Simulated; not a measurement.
**In2S2 monolayer in a perpendicular field**

Aim: how the In2S2 monolayer screens a field along its normal, and what the field does to its bands. A positive field points along +c.

Main program and level: unnamed code; plane-wave DFT, PBE-D4, built-in PAW, in the first sound run; inputs show where later runs differ.

### 1. The structure

The cell holds 4 atoms: 2 S and 2 In. Cell: a = 3.900 Å, b = 3.900 Å, c = 41.013 Å, α = 90.0°, β = 90.0°, γ = 120.0°. Vacuum lies along c.

### 2. Relaxing the slab

The starting cell is a guess, so the in-plane lattice and the atoms are relaxed first, with the slab cut off from its images along the normal.

input.yaml reads:

```yaml
crystal:
  lattice:
    - [3.9, 0.0, 0.0]
    - [-1.95, 3.3774990748, 0.0]
    - [0.0, 0.0, 41.0125560965]
  atoms:
    - { symbol: S, position: [0.3333333333, 0.6666666667, 0.4388899818] }
    - { symbol: In, position: [0.0, 0.0, 0.465376457] }
    - { symbol: In, position: [0.0, 0.0, 0.534623543] }
    - { symbol: S, position: [0.3333333333, 0.6666666667, 0.5611100182] }
  periodic: [true, true, false]
kpoints:
  mp_grid: { grid: [12, 12, 1] }
hamiltonian:
  xc: pbe
  dispersion: d4
scf:
  occupations: { method: fermi_dirac, width: 0.05 }
  convergence: { dr2_threshold: 1.0e-09 }
relax:
  f_tol: 0.004
  max_steps: 90
  cell: {}
output:
  write_potential: true
  write_density: true
  volumetric_format: npy
```

The run is started by

```
$ dft run input.yaml --threads 2 --pin off --max-ram 3072MiB --backend cpu --events-out ev --progress --plain --runs-dir out
```

Numbers of over 12 decimals in the logs are rounded to 6 here.

What it wrote:

```text
Warning: relax.cell: scf.convergence.dr2_threshold = 1e-9 eV is looser than the 1.77480525013e-10 eV advised for a relaxation that steers and ends on the stress (1e-10 eV for each atom of the cell: 4, times the square of relax.cell.stress_2d_tol = 0.05 N/m over 15.0 Å (the atoms' height at the walk's start and 5 Å past either face), 3.331e-2 GPa, over a crystal's default 0.05). What an SCF threshold leaves in a stress goes as its square root, and in the free energy as the threshold itself, and one threshold admits the most on a small cell: [figures from the program's tests cut] Set scf.convergence.dr2_threshold to 1.77480525013e-10 eV or tighter. [rest of the remark cut]
Engine: dft, x86_64-unknown-linux-gnu
Pseudopotentials: kind: paw
Pseudopotential: S, paw, valence charge 6, recommended cutoff 420 eV (normal), S.paw
Pseudopotential: In, paw, valence charge 13, recommended cutoff 420 eV (normal), In.paw
Functional definition: PBE
  parameter kappa = 0.804
  parameter beta = 0.066725
  exchange = pbe_x(kappa = kappa, mu = beta*pi^2/3)
  correlation = pbe_c(beta = beta)
Crystal: 4 atoms, lattice volume = 540.227 Å³
Basis set: ecut = 420 eV, 10709 PW (Γ), exchange–correlation on 54×54×576 points (8 copies of the dense FFT grid, shifted against one another)
Bands: 23, of which v1, the nominal top of the filled ones, is band 19 counted from 1 (18 counted from 0)
Symmetry: 12 space group operations
Space group: P-6m2 (ITA 187), of the structure as read, at distance tolerance 8.1e-5 Å
k-points: 19 of 144 (time reversal used)
Non-local potential: S, projectors of the file, l = 0: 2, l = 1: 2, l = 2: 2
Non-local potential: In, projectors of the file, l = 0: 2, l = 1: 2, l = 2: 2, l = 3: 2
PAW form: soft (Blöchl's): semilocal exchange-correlation on the pseudo side does not see the compensation charge
PAW one-centre angular grid: S, 110 points (default); XC on 64 Gauss nodes
PAW one-centre angular grid: In, 590 points (default); XC on 64 Gauss nodes
Initial density: superposition of atomic densities (neutral atoms: chi_scale 0, normalization atom), corrected by the library's trained network
Initial wavefunctions: pseudopotential atomic-orbital guess
Functional: x = pbe(κ = 0.804, μ = 0.219515), c = pbe(β = 0.066725)
SCF iter   1: F=—  HF=-13002.808891 eV  |F-HF|=—  |Δ(HF+E_count)|=         —  Δρ=9.43e-4  dr2=9.23e-3  ethr=1.77e-3  ⟨swp⟩=12.5  Hψ=3259  notcnv=0
preconditioner: auto → Resta (q_TF=auto, 1.753 Å⁻¹)  ε∞=1.5  [insulator: Δε(μ)=1.500 eV  Ē_g=13.478 eV  σ=0.050 eV  W_gap=1.00  n_scr=22 (ndim 8)  ℏωp=9.8 eV  f_vac=0.783  D(μ)=0.00/eV (n_scr^D=0)  ε∞_Penn≈1.5  vacuum switching on, ρ_ref=1.3e-2 e/Å³]
SCF iter   2: F=—  HF=-13002.808924 eV  |F-HF|=—  |Δ(HF+E_count)|=   3.25e-5  Δρ=3.34e-4  dr2=2.54e-3  ethr=2.43e-5  ⟨swp⟩=3.6  Hψ=1378  notcnv=0
SCF iter   3: F=—  HF=-13002.808833 eV  |F-HF|=—  |Δ(HF+E_count)|=   9.08e-5  Δρ=1.98e-4  dr2=3.21e-4  ethr=6.69e-6  ⟨swp⟩=3.5  Hψ=861  notcnv=0
SCF iter   4: F=—  HF=-13002.809201 eV  |F-HF|=—  |Δ(HF+E_count)|=   3.68e-4  Δρ=7.58e-5  dr2=3.90e-5  ethr=8.46e-7  ⟨swp⟩=3.3  Hψ=921  notcnv=0
SCF iter   5: F=—  HF=-13002.809293 eV  |F-HF|=—  |Δ(HF+E_count)|=   9.19e-5  Δρ=1.89e-5  dr2=2.24e-6  ethr=1.03e-7  ⟨swp⟩=2.7  Hψ=726  notcnv=0
SCF iter   6: F=—  HF=-13002.809379 eV  |F-HF|=—  |Δ(HF+E_count)|=   8.60e-5  Δρ=3.90e-6  dr2=7.07e-8  ethr=5.89e-9  ⟨swp⟩=3.2  Hψ=920  notcnv=0
SCF iter   7: F=—  HF=-13002.809379 eV  |F-HF|=—  |Δ(HF+E_count)|=   1.32e-7  Δρ=5.17e-7  dr2=1.51e-9  ethr=1.86e-10  ⟨swp⟩=3.0  Hψ=952  notcnv=0
SCF iter   8: F=-13002.809379 eV  HF=-13002.809379 eV  |F-HF|=7.86e-10  |Δ(HF+E_count)|=   6.85e-9  Δρ=1.55e-7  dr2=1.52e-10  ethr=2.63e-12  ⟨swp⟩=12.0  Hψ=3763  notcnv=0
SCF 1 converged in 8 iterations: F = -13002.809379 eV  dr2 = 1.52e-10
  greatest PAW one-centre occupation: 0.982 electrons in one spin orbital (limit 2), on the In atom at site 2 (counted from 0), in its partial waves of l = 2
relax step   1: F+E_penalty+E_count = -13002.80937941 eV  Δ(F+E_penalty+E_count) = +0.000e0 eV  max|allowed force component| = 7.890e-1 eV/Å  Δτ_max = 0.0000 Å  P = +1.302 N/m  Ω = 540.227 Å³  fix = [c, alpha, beta]  reactions: c +0.000 N/m  (8 SCF iters, accepted)
Crystal: 4 atoms, lattice volume = 532.240 Å³
Basis set: ecut = 420 eV, 10505 PW (Γ), exchange–correlation on 54×54×576 points (8 copies of the dense FFT grid, shifted against one another)
Initial density: handed on by an earlier stage of this run
Initial wavefunctions: those handed on with the density
iter 1 solved again at ethr=1.46e-4 eV; its pass at ethr=3.10e-3 eV (dr2=5.56e-2 eV) is discarded
SCF iter   1: F=—  HF=-13002.827619 eV  |F-HF|=—  |Δ(HF+E_count)|=         —  Δρ=2.63e-3  dr2=5.60e-2  ethr=1.46e-4  ⟨swp⟩=2.3  Hψ=3639  notcnv=0
preconditioner: auto → Resta (q_TF=auto, 1.757 Å⁻¹)  ε∞=1.6  [insulator: Δε(μ)=2.013 eV  Ē_g=13.349 eV  σ=0.050 eV  W_gap=1.00  n_scr=22 (ndim 8)  ℏωp=9.9 eV  f_vac=0.782  D(μ)=0.00/eV (n_scr^D=0)  ε∞_Penn≈1.6  vacuum switching on, ρ_ref=1.3e-2 e/Å³]
SCF iter   2: F=—  HF=-13002.815367 eV  |F-HF|=—  |Δ(HF+E_count)|=   1.23e-2  Δρ=1.56e-3  dr2=2.07e-2  ethr=1.46e-4  ⟨swp⟩=3.6  Hψ=974  notcnv=0
SCF iter   3: F=—  HF=-13002.812062 eV  |F-HF|=—  |Δ(HF+E_count)|=   3.30e-3  Δρ=6.77e-4  dr2=5.45e-3  ethr=5.45e-5  ⟨swp⟩=3.9  Hψ=1009  notcnv=0
SCF iter   4: F=—  HF=-13002.811141 eV  |F-HF|=—  |Δ(HF+E_count)|=   9.21e-4  Δρ=2.94e-4  dr2=6.92e-4  ethr=1.44e-5  ⟨swp⟩=2.4  Hψ=764  notcnv=0
SCF iter   5: F=—  HF=-13002.811052 eV  |F-HF|=—  |Δ(HF+E_count)|=   8.92e-5  Δρ=5.66e-5  dr2=2.81e-5  ethr=1.82e-6  ⟨swp⟩=2.5  Hψ=791  notcnv=0
SCF iter   6: F=—  HF=-13002.811091 eV  |F-HF|=—  |Δ(HF+E_count)|=   3.91e-5  Δρ=7.04e-6  dr2=7.36e-7  ethr=7.40e-8  ⟨swp⟩=2.7  Hψ=891  notcnv=0
SCF iter   7: F=—  HF=-13002.811165 eV  |F-HF|=—  |Δ(HF+E_count)|=   7.35e-5  Δρ=2.01e-6  dr2=2.43e-8  ethr=1.94e-9  ⟨swp⟩=3.1  Hψ=964  notcnv=0
SCF iter   8: F=—  HF=-13002.811165 eV  |F-HF|=—  |Δ(HF+E_count)|=   7.01e-9  Δρ=3.91e-7  dr2=1.77e-9  ethr=6.40e-11  ⟨swp⟩=3.2  Hψ=1131  notcnv=0
SCF iter   9: F=-13002.811165 eV  HF=-13002.811165 eV  |F-HF|=1.49e-10  |Δ(HF+E_count)|=  1.13e-10  Δρ=9.52e-8  dr2=3.86e-11  ethr=2.63e-12  ⟨swp⟩=10.7  Hψ=3417  notcnv=0
SCF 2 converged in 9 iterations: F = -13002.811165 eV  dr2 = 3.86e-11
  greatest PAW one-centre occupation: 0.982 electrons in one spin orbital (limit 2), on the In atom at site 1 (counted from 0), in its partial waves of l = 2
relax step   2: F+E_penalty+E_count = -13002.81116452 eV  Δ(F+E_penalty+E_count) = -1.785e-3 eV  max|allowed force component| = 1.102e0 eV/Å  Δτ_max = 0.0880 Å  P = -0.864 N/m  Ω = 532.240 Å³  energy of the carried Pulay correction = +3.284e-4 eV  fix = [c, alpha, beta]  reactions: c +0.000 N/m  (9 SCF iters, accepted)
Crystal: 4 atoms, lattice volume = 533.195 Å³
Basis set: ecut = 420 eV, 10553 PW (Γ), exchange–correlation on 54×54×576 points (8 copies of the dense FFT grid, shifted against one another)
iter 1 solved again at ethr=2.88e-5 eV; its pass at ethr=3.10e-3 eV (dr2=1.09e-2 eV) is discarded
SCF iter   1: F=—  HF=-13002.875820 eV  |F-HF|=—  |Δ(HF+E_count)|=         —  Δρ=2.05e-3  dr2=1.10e-2  ethr=2.88e-5  ⟨swp⟩=3.2  Hψ=3799  notcnv=0
preconditioner: auto → Resta (q_TF=auto, 1.757 Å⁻¹)  ε∞=1.5  [insulator: Δε(μ)=1.863 eV  Ē_g=13.377 eV  σ=0.050 eV  W_gap=1.00  n_scr=22 (ndim 8)  ℏωp=9.9 eV  f_vac=0.780  D(μ)=0.00/eV (n_scr^D=0)  ε∞_Penn≈1.5  vacuum switching on, ρ_ref=1.3e-2 e/Å³]
SCF iter   2: F=—  HF=-13002.872863 eV  |F-HF|=—  |Δ(HF+E_count)|=   2.96e-3  Δρ=8.74e-4  dr2=2.19e-3  ethr=2.88e-5  ⟨swp⟩=2.2  Hψ=656  notcnv=0
SCF iter   3: F=—  HF=-13002.872663 eV  |F-HF|=—  |Δ(HF+E_count)|=   2.00e-4  Δρ=1.71e-4  dr2=1.01e-4  ethr=5.77e-6  ⟨swp⟩=2.8  Hψ=833  notcnv=0
SCF iter   4: F=—  HF=-13002.872669 eV  |F-HF|=—  |Δ(HF+E_count)|=   5.45e-6  Δρ=4.36e-5  dr2=1.53e-5  ethr=2.66e-7  ⟨swp⟩=2.9  Hψ=975  notcnv=0
SCF iter   5: F=—  HF=-13002.872622 eV  |F-HF|=—  |Δ(HF+E_count)|=   4.68e-5  Δρ=2.90e-5  dr2=2.38e-5  ethr=4.03e-8  ⟨swp⟩=3.1  Hψ=973  notcnv=0
SCF iter   6: F=—  HF=-13002.872617 eV  |F-HF|=—  |Δ(HF+E_count)|=   5.20e-6  Δρ=4.09e-6  dr2=1.08e-7  ethr=4.03e-8  ⟨swp⟩=3.1  Hψ=798  notcnv=0
SCF iter   7: F=—  HF=-13002.872696 eV  |F-HF|=—  |Δ(HF+E_count)|=   7.88e-5  Δρ=1.30e-6  dr2=1.38e-8  ethr=2.85e-10  ⟨swp⟩=3.1  Hψ=1059  notcnv=0
SCF iter   8: F=-13002.872696 eV  HF=-13002.872696 eV  |F-HF|=5.31e-10  |Δ(HF+E_count)|=   6.27e-9  Δρ=3.38e-7  dr2=6.08e-10  ethr=2.63e-12  ⟨swp⟩=9.7  Hψ=4066  notcnv=0
SCF 3 converged in 8 iterations: F = -13002.872696 eV  dr2 = 6.08e-10
relax step   3: F+E_penalty+E_count = -13002.87269573 eV  Δ(F+E_penalty+E_count) = -6.153e-2 eV  max|allowed force component| = 5.324e-2 eV/Å  Δτ_max = 0.0716 Å  P = -0.111 N/m  Ω = 533.195 Å³  energy of the carried Pulay correction = +2.889e-4 eV  fix = [c, alpha, beta]  reactions: c +0.000 N/m  (8 SCF iters, accepted)
[...]
relax step   4: F+E_penalty+E_count = -13002.87315543 eV  Δ(F+E_penalty+E_count) = -4.597e-4 eV  max|allowed force component| = 1.077e-2 eV/Å  Δτ_max = 0.0048 Å  P = -0.055 N/m  Ω = 532.529 Å³  energy of the carried Pulay correction = +3.165e-4 eV  fix = [c, alpha, beta]  reactions: c +0.000 N/m  (6 SCF iters, accepted)
[...]
relax step   5: F+E_penalty+E_count = -13002.87322752 eV  Δ(F+E_penalty+E_count) = -7.210e-5 eV  max|allowed force component| = 3.163e-4 eV/Å  Δτ_max = 0.0013 Å  P = -0.003 N/m  Ω = 531.847 Å³  energy of the carried Pulay correction = +3.447e-4 eV  fix = [c, alpha, beta]  reactions: c +0.000 N/m  (6 SCF iters, accepted)
Initial wavefunctions: pseudopotential atomic-orbital guess (no wavefunctions were taken with the density)
iter 1 solved again at ethr=1.52e-7 eV; its pass at ethr=3.10e-3 eV (dr2=5.78e-5 eV) is discarded
SCF iter   1: F=—  HF=-13002.872862 eV  |F-HF|=—  |Δ(HF+E_count)|=         —  Δρ=1.05e-5  dr2=1.02e-7  ethr=1.52e-7  ⟨swp⟩=5.1  Hψ=5354  notcnv=0
preconditioner: auto → Resta (q_TF=auto, 1.757 Å⁻¹)  ε∞=1.6  [insulator: Δε(μ)=1.878 eV  Ē_g=13.368 eV  σ=0.050 eV  W_gap=1.00  n_scr=22 (ndim 8)  ℏωp=9.9 eV  f_vac=0.781  D(μ)=0.00/eV (n_scr^D=0)  ε∞_Penn≈1.6  vacuum switching on, ρ_ref=1.3e-2 e/Å³]
SCF iter   2: F=—  HF=-13002.872903 eV  |F-HF|=—  |Δ(HF+E_count)|=   4.13e-5  Δρ=4.81e-6  dr2=2.10e-8  ethr=2.68e-10  ⟨swp⟩=4.3  Hψ=1435  notcnv=0
SCF iter   3: F=—  HF=-13002.872903 eV  |F-HF|=—  |Δ(HF+E_count)|=   2.82e-8  Δρ=1.02e-6  dr2=5.37e-9  ethr=5.54e-11  ⟨swp⟩=2.7  Hψ=843  notcnv=0
SCF iter   4: F=—  HF=-13002.872903 eV  |F-HF|=—  |Δ(HF+E_count)|=  7.80e-10  Δρ=4.16e-7  dr2=3.35e-9  ethr=1.41e-11  ⟨swp⟩=3.5  Hψ=904  notcnv=0
SCF iter   5: F=-13002.872903 eV  HF=-13002.872903 eV  |F-HF|=1.06e-10  |Δ(HF+E_count)|=  4.78e-10  Δρ=1.49e-7  dr2=2.28e-10  ethr=2.63e-12  ⟨swp⟩=13.4  Hψ=4145  notcnv=0
SCF 6 converged in 5 iterations: F = -13002.872903 eV  dr2 = 2.28e-10
relax step   6: F+E_penalty+E_count = -13002.87290311 eV  Δ(F+E_penalty+E_count) = +3.244e-4 eV  max|allowed force component| = 2.378e-4 eV/Å  Δτ_max = 0.0000 Å  P = -0.004 N/m  Ω = 531.847 Å³  fix = [c, alpha, beta]  reactions: c +0.000 N/m  stress off target by 3.73e-3 N/m on what of the cell is left free  SCF on the basis re-selected at this cell (its energy is not comparable with the rows above)  (5 SCF iters)
basis re-selected at this cell: Δ(F+E_penalty+E_count) = +3.244e-4 eV, ΔP = -0.001 N/m vs the last step (what re-selecting the basis moved, of the pressure what is left beyond the Pulay correction that the steps carried, after the strain that the cell walked since its last selection, with what the two solves' SCF thresholds leave and, on support functions, any second-order correction that the steps lacked; it is no m [...]
SCF converged after 5 iterations
Free energy (F): -13002.872903 eV
Harris-Foulkes:  -13002.872903 eV  (|F-HF|=1.06e-10)
Internal energy: -13002.872903 eV  (E = F + TS)
E sigma→0 (E₀):  -13002.872903 eV
Fermi energy:    -5.389923 eV
--- Per-component energies (eV) ---
  E_band       = -596.463732
  E_kinetic    = 698.110074
  E_local      = -83730.149692  (includes V_loc(G=0)·N_el)
  E_nonlocal   = 792.347747
  E_hartree    = 41316.871668
  E_xc         = -623.500362
  E_vxc        = -371.712732  (∫ρ·V_xc dr)
  E_paw        = -9511.880191  (= ΣΔE_a)
  E_vpaw       = -618.804123  (= ΣTr[D̂ρ^β])
  E_aug_tail   = 0.000056  (compensation charges beyond the density's cutoff)
  E_ewald      = 38056.270358
  E_disp       = -0.942560  (pairwise vdW)
  E_smearing   = -0.000000  (= −TS)
  E_closure    = 0.000000  (closes the sum)
  Σ components = -13002.872903   (vs F -13002.872903, Δ=0.00e0)
--- Forces (eV/Å), atoms counted from 1 ---
  atom   1  S      0.00000000     0.00000000     0.00023784
  atom   2  In    -0.00000000    -0.00000000     0.00012219
  atom   3  In    -0.00000000    -0.00000000    -0.00012219
  atom   4  S      0.00000000     0.00000000    -0.00023784
  max |Σ_I F_I| component: 9.71e-17 eV/Å
--- 2D stress c σ (N/m, compression-positive) ---
       -0.003733      -0.000000      -0.000000
       -0.000000      -0.003733      -0.000000
        0.000000       0.000000       0.000000
  P = ½ c Tr σ = -0.0037 N/m
--- Band table (eV; the first three rows and the last of 19) ---
  k-point 0: bands = [... 15 lower, -7.1174, -7.0557, -7.0557, -6.4988, -4.5353, -3.1001, -0.7733, -0.7733]
  k-point 1: bands = [... 15 lower, -7.4033, -7.1976, -7.1271, -6.4527, -4.2195, -2.7610, -1.2121, -0.7092]
  k-point 2: bands = [... 15 lower, -7.9856, -7.4046, -7.3123, -6.4132, -3.6853, -2.4417, -1.6272, -0.6847]
  k-point 18: bands = [... 15 lower, -9.3604, -8.1960, -7.7852, -7.3003, -3.6826, -2.8527, -2.1412, -1.0973]
--- Relaxed structure (5 steps of the walk, 5 accepted, 1 SCFs on fresh bases) ---
  F+E_penalty+E_count = -13002.87290311 eV   max|allowed force component| = 2.378e-4 eV/Å   (the final SCF, on the basis selected at the relaxed cell)
  cell:  # Å, volume = 531.8468 Å³
    - [3.869631, 0.0, 0.0]
    - [-1.934815, 3.351199, 0.0]
    - [0.0, 0.0, 41.0125560965]
  atoms:
    - { symbol: S, position: [0.333333, 0.666667, 0.436785] }
    - { symbol: In, position: [0, -3.700743415524895e-17, 0.465924] }
    - { symbol: In, position: [0, -3.700743415524895e-17, 0.534076] }
    - { symbol: S, position: [0.333333, 0.666667, 0.563215] }
```

Elapsed: 37 s, on 2 threads of Intel Xeon 6975P-C (Granite Rapids), shared host; peak memory 0.84 GiB.

The steps of the relaxation:

| step | energy less that of the first step (eV) | largest force component (eV/Å) | volume (Å³) |
| --- | --- | --- | --- |
| 1 | 0.0000 | 0.7890 | 540.23 |
| 2 | -0.0018 | 1.1020 | 532.24 |
| 3 | -0.0633 | 0.0532 | 533.20 |
| 4 | -0.0638 | 0.0108 | 532.53 |
| 5 | -0.0638 | 0.0003 | 531.85 |
| 6* | -0.0635 | 0.0002 | 531.85 |

Relaxation steps marked * repeat the geometry before them on a plane-wave basis chosen anew for their cell, so energy and pressure can jump there.

The run keeps the 12 symmetry operations that it works with, so distortions that break them were not tested.

```csv
cell as run,before,after,change
a (Å),3.900,3.870,-0.8 %
b (Å),3.900,3.870,-0.8 %
```

The atoms that moved most (Å, along periodic axes as changes of fractional coordinates times the final cell, across vacuum about the mean position):

```csv
atom,dx,dy,dz,length
S1,0.000,0.000,-0.086,0.086
S4,0.000,0.000,0.086,0.086
In2,0.000,0.000,0.022,0.022
In3,0.000,0.000,-0.022,0.022
```

Final coordinates:

```xyz
4
Lattice="3.8696 0.0000 0.0000 -1.9348 3.3512 0.0000 0.0000 0.0000 41.0126" Properties=species:S:1:pos:R:3
S     0.0000    2.2341   17.9137
In    0.0000    0.0000   19.1087
In    0.0000    0.0000   21.9038
S     0.0000    2.2341   23.0989
```

Numbers from this step:

```yaml
gap_on_the_k_mesh: 1.878 eV
```

The lattice constant a goes from 3.900 to 3.870 Å.

(Continued in part 2 of 3.)

[Logs are printed without paths, hosts, clocks, repeated set-up lines and the standing remarks that a program may print on its own settings, such as how far it seeks lower states.]

[Hosts, paths, dates, database ids (printed as entryN), source tags and the programs' standing remarks are cut or masked in the printed files.]

[Maps of the electrostatic potential energy from the program leave out the sawtooth potential of an applied field or a dipole correction, so their vacuum need not be flat; planar profiles and work functions include it.]
